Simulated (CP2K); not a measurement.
**Near-edge X-ray absorption of methyloxirane by TDDFT**

Wanted: line positions and strengths at the O K edge of methyloxirane.

Program: CP2K 2026.2. Level of theory: linear-response TDDFT with core-valence separation, all-electron GAPW. Results are calculated unless marked as measured.

## (1) The starting structure

Bond lengths: C1–C2 1.487 Å, C2–C3 1.505 Å, C2–O4 1.432 Å, C3–O4 1.436 Å, C1–H5 1.095 Å, C1–H6 1.094 Å, C1–H7 1.094 Å, C2–H8 1.081 Å, C3–H9 1.083 Å, C3–H10 1.083 Å. Angles: C1–C2–C3 121.3°, C1–C2–O4 114.5°, C1–C2–H8 113.7°, C3–C2–O4 58.5°, C3–C2–H8 119.3°, O4–C2–H8 118.2°, C2–C1–H5 112.1°, C2–C1–H6 110.2°, C2–C1–H7 110.1°, H5–C1–H6 108.1°, H5–C1–H7 108.1°, H6–C1–H7 108.2°, C2–C3–O4 58.2°, C2–C3–H9 119.1°.

## (2) Relaxing the start structure

The start structure is a rough guess, built from the bonding pattern.

The input, run.inp:

```
&GLOBAL
  PROJECT mol
  RUN_TYPE GEO_OPT
  PRINT_LEVEL LOW
  PREFERRED_DIAG_LIBRARY SCALAPACK
&END GLOBAL
&MOTION
  &GEO_OPT
    OPTIMIZER BFGS
    MAX_ITER 60
    MAX_FORCE 6.0E-4
    MAX_DR 6.0E-3
    RMS_DR 3.0E-3
  &END GEO_OPT
&END MOTION
&FORCE_EVAL
  &DFT
    BASIS_SET_FILE_NAME BASIS_MOLOPT_UZH
    POTENTIAL_FILE_NAME POTENTIAL_UZH
    CHARGE 0
    &MGRID
      CUTOFF 320
      REL_CUTOFF 40
    &END MGRID
    &SCF
      EPS_SCF 1.0E-6
      MAX_SCF 60
    &END SCF
    &XC
      &XC_FUNCTIONAL PBE
      &END XC_FUNCTIONAL
    &END XC
  &END DFT
  &SUBSYS
    &CELL
      ABC 11 11 11
      PERIODIC XYZ
    &END CELL
    &TOPOLOGY
      &CENTER_COORDINATES
      &END CENTER_COORDINATES
    &END TOPOLOGY
    &COORD
      C    -1.181000   -0.064300    0.371400
      C     0.045800    0.475600   -0.271600
      C     1.330300   -0.307800   -0.286600
      O     1.111900    0.770100    0.637200
      H    -0.947700   -0.741600    1.199600
      H    -1.792900    0.754100    0.762900
      H    -1.777500   -0.615800   -0.361700
      H    -0.155200    1.179100   -1.067700
      H     1.337800   -1.314100    0.112500
      H     2.028400   -0.135200   -1.095900
    &END COORD
    &KIND C
      BASIS_SET TZV2P-MOLOPT-PBE-GTH-q4
      POTENTIAL GTH-PBE-q4
    &END KIND
    &KIND O
      BASIS_SET TZV2P-MOLOPT-PBE-GTH-q6
      POTENTIAL GTH-PBE-q6
    &END KIND
    &KIND H
      BASIS_SET TZV2P-MOLOPT-PBE-GTH-q1
      POTENTIAL GTH-PBE-q1
    &END KIND
  &END SUBSYS
&END FORCE_EVAL
```

On the command line:

```bash
$ OMP_NUM_THREADS=2 cp2k.psmp -i run.inp -o run.out
```

Numbers of over 12 decimals in the logs are rounded to 6 here.

Output:

```text
 [... set-up and first SCF ...]
    14 DIIS/Diag.  0.11E-05    0.5     0.00000058       -36.6143390262 -3.62E-12
  *** SCF run converged in    14 steps ***
  Electronic density on regular grids:        -23.9999999959        0.0000000041
  Core density on regular grids:               23.9999999984       -0.0000000016
  Total charge density on r-space grids:        0.0000000025
  Total charge density g-space grids:           0.0000000025
  Overlap energy of the core charge distribution:               2.08787e-06
[...]
Total charge density on r-space grids:        0.0000000879
  Total charge density g-space grids:           0.0000000879
  Overlap energy of the core charge distribution:               1.65461e-06
  Self energy of the core charge distribution:                -89.974636
  Core Hamiltonian energy:                                     27.310082
  Hartree energy:                                              36.915654
  Exchange-correlation energy:                                -10.868578
  Total energy:                                               -36.617476
 ENERGY| Total FORCE_EVAL ( QS ) energy [hartree]            -36.617476
```

Run time: 77 s. Hardware: 2 threads of Arm Neoverse V1, shared host; peak memory 0.75 GiB.

The optimisation converged. Bond lengths (Å): C1–C2 1.503, C2–C3 1.473, C2–O4 1.455, C3–O4 1.451, C–H 1.094 to 1.100.

## (3) O K edge, PBEh(45%), aug-cc-pVDZ

One atom of each bonding pattern is excited: O4 (bonded to 2 C).

The input, run.inp:

```
&GLOBAL
  PROJECT mol
  RUN_TYPE ENERGY
  PRINT_LEVEL LOW
  PREFERRED_DIAG_LIBRARY SCALAPACK
&END GLOBAL
&FORCE_EVAL
  &DFT
    BASIS_SET_FILE_NAME EMSL_BASIS_SETS
    POTENTIAL_FILE_NAME POTENTIAL
    AUTO_BASIS RI_XAS MEDIUM
    CHARGE 0
    &MGRID
      CUTOFF 300
      REL_CUTOFF 50
      NGRIDS 5
    &END MGRID
    &QS
      METHOD GAPW
    &END QS
    &POISSON
      PERIODIC NONE
      PSOLVER WAVELET
    &END POISSON
    &SCF
      SCF_GUESS ATOMIC
      EPS_SCF 1.0E-07
      MAX_SCF 60
    &END SCF
    &XC
      &XC_FUNCTIONAL
        &HYB_GGA_XC_PBEH
          _BETA 0.45
        &END HYB_GGA_XC_PBEH
      &END XC_FUNCTIONAL
      &HF
        FRACTION 0.45
        &MEMORY
          MAX_MEMORY 4800
        &END MEMORY
      &END HF
    &END XC
    &XAS_TDP
      &DONOR_STATES
        DEFINE_EXCITED BY_INDEX
        ATOM_LIST 4
        STATE_TYPES 1s
        N_SEARCH 4
        LOCALIZE
      &END DONOR_STATES
      TAMM_DANCOFF T
      N_EXCITED 30
      GRID O 150 200
      &KERNEL
        RI_REGION 3
        &XC_FUNCTIONAL
          &HYB_GGA_XC_PBEH
            _BETA 0.45
          &END HYB_GGA_XC_PBEH
        &END XC_FUNCTIONAL
        &EXACT_EXCHANGE
          FRACTION 0.45
        &END EXACT_EXCHANGE
      &END KERNEL
    &END XAS_TDP
    &LOCALIZE
    &END LOCALIZE
  &END DFT
  &SUBSYS
    &CELL
      ABC 12 12 12
      PERIODIC NONE
    &END CELL
    &TOPOLOGY
      &CENTER_COORDINATES
      &END CENTER_COORDINATES
    &END TOPOLOGY
    &COORD
      C    -1.200883   -0.067522    0.372709
      C     0.051417    0.455129   -0.274275
      C     1.305536   -0.316831   -0.309470
      O     1.149433    0.785814    0.620898
      H    -0.950400   -0.762325    1.185079
      H    -1.792144    0.757497    0.794519
      H    -1.829835   -0.594568   -0.359625
      H    -0.094153    1.198007   -1.067319
      H     1.331852   -1.310260    0.149152
      H     2.029176   -0.144941   -1.111669
    &END COORD
    &KIND C
      BASIS_SET aug-cc-pVDZ
      POTENTIAL ALL
    &END KIND
    &KIND O
      BASIS_SET aug-cc-pVDZ
      POTENTIAL ALL
    &END KIND
    &KIND H
      BASIS_SET aug-cc-pVDZ
      POTENTIAL ALL
    &END KIND
  &END SUBSYS
&END FORCE_EVAL
```

Output:

```text
[banner, memory and clock lines left out]
 [... set-up lines ...]
 [... banner ...]
 TOTAL NUMBERS AND MAXIMUM NUMBERS
  Total number of            - Atomic kinds:                                   3
                             - Atoms:                                         10
                             - Shell sets:                                    62
                             - Shells:                                        66
                             - Primitive Cartesian functions:                110
                             - Cartesian basis functions:                    154
                             - Spherical basis functions:                    146
  Maximum angular momentum of the orbital basis functions:                     2
 SCF PARAMETERS         Density guess:                                    ATOMIC
                        max_scf:                                              60
                        max_scf_history:                                       0
                        max_diis:                                              4
                        eps_scf:                                        1.00E-07
                        eps_scf_history:                                0.00E+00
                        eps_diis:                                       1.00E-01
                        eps_eigval:                                     1.00E-05
                        level_shift [a.u.]:                             0.000000
                        Mixing method:                           DIRECT_P_MIXING
                        No outer SCF
 Extrapolation method: initial_guess
 Number of electrons:                                                         32
 Number of occupied orbitals:                                                 16
 Number of molecular orbitals:                                                16
 Number of orbital functions:                                                146
 Number of independent orbital functions:                                    146
 SCF WAVEFUNCTION OPTIMIZATION
  Step     Update method      Time    Convergence         Total energy    Change
     1 P_Mix/Diag. 0.40E+00    7.5     0.54814213      -193.9190228204 -1.94E+02
     2 P_Mix/Diag. 0.40E+00    1.8     0.29739710      -193.3630211468  5.56E-01
     3 P_Mix/Diag. 0.40E+00    1.8     0.16899110      -193.1284739052  2.35E-01
     4 P_Mix/Diag. 0.40E+00    1.8     0.10716887      -193.0255676159  1.03E-01
     5 P_Mix/Diag. 0.40E+00    1.7     0.06776894      -192.9778501496  4.77E-02
     6 DIIS/Diag.  0.44E-02    1.7     0.05271043      -192.9544057437  2.34E-02
     7 DIIS/Diag.  0.11E-02    1.7     0.00135013      -192.9268972843  2.75E-02
     8 DIIS/Diag.  0.20E-02    1.7     0.00348274      -192.9268939175  3.37E-06
     9 DIIS/Diag.  0.19E-03    1.7     0.00023243      -192.9268989482 -5.03E-06
    10 DIIS/Diag.  0.11E-03    1.7     0.00021434      -192.9268989757 -2.76E-08
    11 DIIS/Diag.  0.11E-04    1.8     0.00000962      -192.9268990075 -3.17E-08
    12 DIIS/Diag.  0.68E-05    1.7     0.00000333      -192.9268990077 -2.41E-10
    13 DIIS/Diag.  0.49E-05    1.8     0.00000170      -192.9268990077 -2.13E-11
    14 DIIS/Diag.  0.10E-05    1.7     0.00000044      -192.9268990078 -1.10E-11
    15 DIIS/Diag.  0.33E-06    1.7     0.00000012      -192.9268990078 -8.24E-13
    16 DIIS/Diag.  0.11E-06    1.7     0.00000005      -192.9268990078  1.14E-13
  *** SCF run converged in    16 steps ***
  Electronic density on regular grids:        -24.5313915305        7.4686084695
  Core density on regular grids:               32.0000000000       -0.0000000000
  Hard and soft densities (Lebedev):         -161.5865886021     -154.1179799143
  Total Rho_soft + Rho1_hard - Rho1_soft      -32.0000002182
  Total charge density (r-space):              -0.0000002182
  Total Rho_soft + Rho0_soft (g-space):        -0.0000002766
  Overlap energy of the core charge distribution:               4.73266e-06
  Self energy of the core charge distribution:               -168.711204
  Core Hamiltonian energy:                                    -25.605411
  Hartree energy:                                              60.245874
  Exchange-correlation energy:                                 -6.617443
  Hartree-Fock Exchange energy:                               -11.638383
  GAPW| Exc from hard and soft atomic rho1:                    -8.611072
  GAPW| local Eh = 1 center integrals:                        -31.989264
  Total energy:                                              -192.926899
  !===========================================================================!
  !                              XAS TDP                                      !
  !    Starting TDDFPT driven X-rays absorption spectroscopy calculations     !
  !===========================================================================!
  # Create and initialize the XAS_TDP environment
 LOCALIZE| The spread relative to a set of orbitals is computed
 LOCALIZE| Orbitals to be localized: Those with index between          1 and        4
 LOCALIZE| Spread defined by the Berry phase operator
 LOCALIZE| Optimal unitary transformation generated by Jacobi algorithm
  XAS_TDP| Reference calculation: Restricted Closed-Shell Kohn-Sham
  XAS_TDP| Tamm-Dancoff Approximation (TDA): On
  XAS_TDP| Transition Dipole Representation: VELOCITY
  XAS_TDP| EPS_PGF_XAS: 1.0E-05 (= EPS_PGF_ORB)
  XAS_TDP| EPS_FILTER: 1.0E-10
  XAS_TDP| Radial Grid(s) Info: Kind,  na,  nr
                                   O, 150, 200
  XAS_TDP| RI Region's Radius:  3.00 Ang
  XAS_TDP| XC Kernel Functional(s) used for the kernel:
 [... set-up lines ...]
  XAS_TDP| Exact Exchange Kernel: Yes
  EXACT_EXCHANGE| Scale: 0.450
  EXACT_EXCHANGE| Potential : Coulomb
  EXACT_EXCHANGE| EPS_SCREENING: 1.0E-08
  XAS_TDP| Overlap matrix occupation:  1.00
  # Localizing core orbitals for better identification
    Spread Functional     sum_in -w_i ln(|z_in|^2)    sum_in w_i(1-|z_in|^2)
                          sum_in w_i(1-|z_in|^2)/n
    Initial Spread (Berry) :                 0.3588690335        0.3584342892
                                             0.0896085723
    Localization by iterative Jacobi rotation
    Localization  for spin   1 converged in      2 iterations
    Spread Functional     sum_in -w_i ln(|z_in|^2)    sum_in w_i(1-|z_in|^2)
                          sum_in w_i(1-|z_in|^2)/n
    Total Spread (Berry) :                   0.3486710739        0.3482631426
                                             0.0870657857
  # Diagonalize localized MOs wrt the KS matrix in the subspace of each excited
    atom for better donor state identification.
  # Assign the relevant subset of the    4  lowest energy MOs to excited atoms
                    Associated    Associated        Distance to   MO spread (Ang^2)
  Spin  MO index    atom index     atom kind    MO center (Ang)   -w_i ln(|z_ij|^2)
     1         1             4             O          1.333E-04           1.497E-02
  # Integrating the xc kernel on the atomic grids ...
      Excited atom, natoms in RI_REGION:
                 4                    9
  # Computing the RI 3-center Coulomb integrals ...
  # Computing the RI 3-center Exchange integrals for batch    1(/   1) of 1 atoms of kind: O
  # Start of calculations for donor state of type 1s for atom   4 of kind O
    The following localized MO(s) have been associated with the donor state(s)
    based on the overlap with the components of a minimal STO basis:
                                             Spin   MO index     overlap(sum)
                                                1          1          0.99668
    The next best overlap for spin 1 is 0.00000 for MO with index    1
    Mulliken population analysis retricted to the associated MO(s) yields:
                                                  Spin  MO index     charge
                                                     1         1      0.997
    Calculations done:
    First singlet XAS excitation energy (eV):                530.680322
  !===========================================================================!
  !     End of TDDFPT driven X-rays absorption spectroscopy calculations      !
  !===========================================================================!
 ENERGY| Total FORCE_EVAL ( QS ) energy [hartree]           -192.926899
```

It took 39 s on 2 threads; peak memory 1.4 GiB.

146 basis functions. The leading line of an atom is its first one with 35 % of the strongest within 2.5 eV of its lowest line over the strength cut. The first lines with a strength over 0.0015, states within 0.01 eV together:

```
              atom  energy (eV)  states  strength, one atom
O4 (bonded to 2 C)       530.68       1              0.0370
                         531.16       1              0.0424
                         533.10       1              0.0052
                         533.99       1              0.0076
                         534.13       1              0.0020
                         534.38       1              0.0065
                         534.96       1              0.0016
```

On this uncorrected scale the thresholds (GW2X ionisation energy less its shift, from the run below) lie at O4 533.4 eV; lines above them are discretised continuum.

Broadened with Gaussians of full width 0.5 eV, alike atoms added (oscillator strength per eV; rows of zeros left out):

```
E (eV)    sum
530.25  0.009
530.50  0.049
530.75  0.078
531.00  0.082
531.25  0.075
531.50  0.023
531.75  0.003
532.00  0.001
532.25  0.001
532.50  0.001
532.75  0.003
533.00  0.009
533.25  0.009
533.50  0.004
533.75  0.009
534.00  0.020
534.25  0.021
534.50  0.014
534.75  0.007
535.00  0.004
535.25  0.003
535.50  0.003
535.75  0.003
536.00  0.006
536.25  0.014
536.50  0.015
536.75  0.008
537.00  0.004
537.25  0.004
537.50  0.004
537.75  0.004
538.00  0.005
538.25  0.003
538.50  0.001
538.75  0.002
539.00  0.005
539.25  0.005
539.50  0.005
539.75  0.007
```

## (4) GW2X correction, O K edge

Changed: GW2X switched on. The orbitals of the earlier run with this functional and basis are copied in, so most of the SCF is skipped.

Changes to run.inp since step 3:

```diff
@@ -25,3 +25,3 @@
     &SCF
-      SCF_GUESS ATOMIC
+      SCF_GUESS RESTART
       EPS_SCF 1.0E-07
@@ -64,2 +64,4 @@
       &END KERNEL
+      &GW2X
+      &END GW2X
     &END XAS_TDP
```

Output:

```text
 [... SCF ...]
 Total energy:                                              -192.926899
 [...]
  # Start of calculations for donor state of type 1s for atom   4 of kind O
    The following localized MO(s) have been associated with the donor state(s)
    based on the overlap with the components of a minimal STO basis:
                                             Spin   MO index     overlap(sum)
                                                1          1          0.99668
    The next best overlap for spin 1 is 0.00000 for MO with index    1
    Mulliken population analysis retricted to the associated MO(s) yields:
                                                  Spin  MO index     charge
                                                     1         1      0.997
    - GW2X correction for donor MO with spin  1 and MO index    1:
                             iteration                convergence (eV)
                                     1                       17.038073
                                     2                        4.734221
                                     3                        0.129718
                                     4                        0.000080
      Final GW2X shift for this donor MO (eV):   4.618085
    Calculations done:
    First singlet XAS excitation energy (eV):                535.298405
    Ionization potentials for XPS (GW2X):                    537.976661
  !===========================================================================!
  !     End of TDDFPT driven X-rays absorption spectroscopy calculations      !
  !===========================================================================!
 ENERGY| Total FORCE_EVAL ( QS ) energy [hartree]           -191.923074
```

Run time: 14 s. Hardware: 2 threads; peak memory 1.3 GiB.

The closing ENERGY line (-191.923 Ha) differs from the SCF total energy (-192.927 Ha); it is printed after the GW2X step and isn't used here.

Against PBEh(45%) in aug-cc-pVDZ, the leading line moves by +4.62 eV, to 535.30 eV.

```
atom  GW2X shift (eV)  core ionisation energy (eV)  leading line (eV)  term value (eV)
  O4             4.62                       537.98             535.30             2.68
```

## (5) Another functional, O K edge

Changed: functional from PBEh(45%) to PBEh(60%).

Changes to run.inp since step 3:

```diff
@@ -32,3 +32,3 @@
         &HYB_GGA_XC_PBEH
-          _BETA 0.45
+          _BETA 0.60
         &END HYB_GGA_XC_PBEH
@@ -36,3 +36,3 @@
       &HF
-        FRACTION 0.45
+        FRACTION 0.6
         &MEMORY
@@ -57,3 +57,3 @@
           &HYB_GGA_XC_PBEH
-            _BETA 0.45
+            _BETA 0.60
           &END HYB_GGA_XC_PBEH
@@ -61,3 +61,3 @@
         &EXACT_EXCHANGE
-          FRACTION 0.45
+          FRACTION 0.6
         &END EXACT_EXCHANGE
```

Output:

```text
 [... SCF ...]
 Total energy:                                              -192.941784
 [...]
  # Start of calculations for donor state of type 1s for atom   4 of kind O
    The following localized MO(s) have been associated with the donor state(s)
    based on the overlap with the components of a minimal STO basis:
                                             Spin   MO index     overlap(sum)
                                                1          1          0.99710
    The next best overlap for spin 1 is 0.00000 for MO with index    1
    Mulliken population analysis retricted to the associated MO(s) yields:
                                                  Spin  MO index     charge
                                                     1         1      0.997
    Calculations done:
    First singlet XAS excitation energy (eV):                536.371366
  !===========================================================================!
  !     End of TDDFPT driven X-rays absorption spectroscopy calculations      !
  !===========================================================================!
 ENERGY| Total FORCE_EVAL ( QS ) energy [hartree]           -192.941784
```

Run time: 37 s. Hardware: 2 threads; peak memory 1.4 GiB; 66 s of CPU time.

Against PBEh(45%) in aug-cc-pVDZ, the leading line moves by +5.69 eV, to 536.37 eV; the strength of O4's goes from 0.0370 to 0.0478.

[end of part 1 of 2]

[Banner, clock and machine lines of the logs are left out without a mark of their own.]

[Logs are printed without paths, hosts, clocks, repeated set-up lines and the standing remarks that a program may print on its own settings, such as how far it seeks lower states.]

[Hosts, paths, dates, database ids (printed as entryN), source tags and the programs' standing remarks are cut or masked in the printed files.]
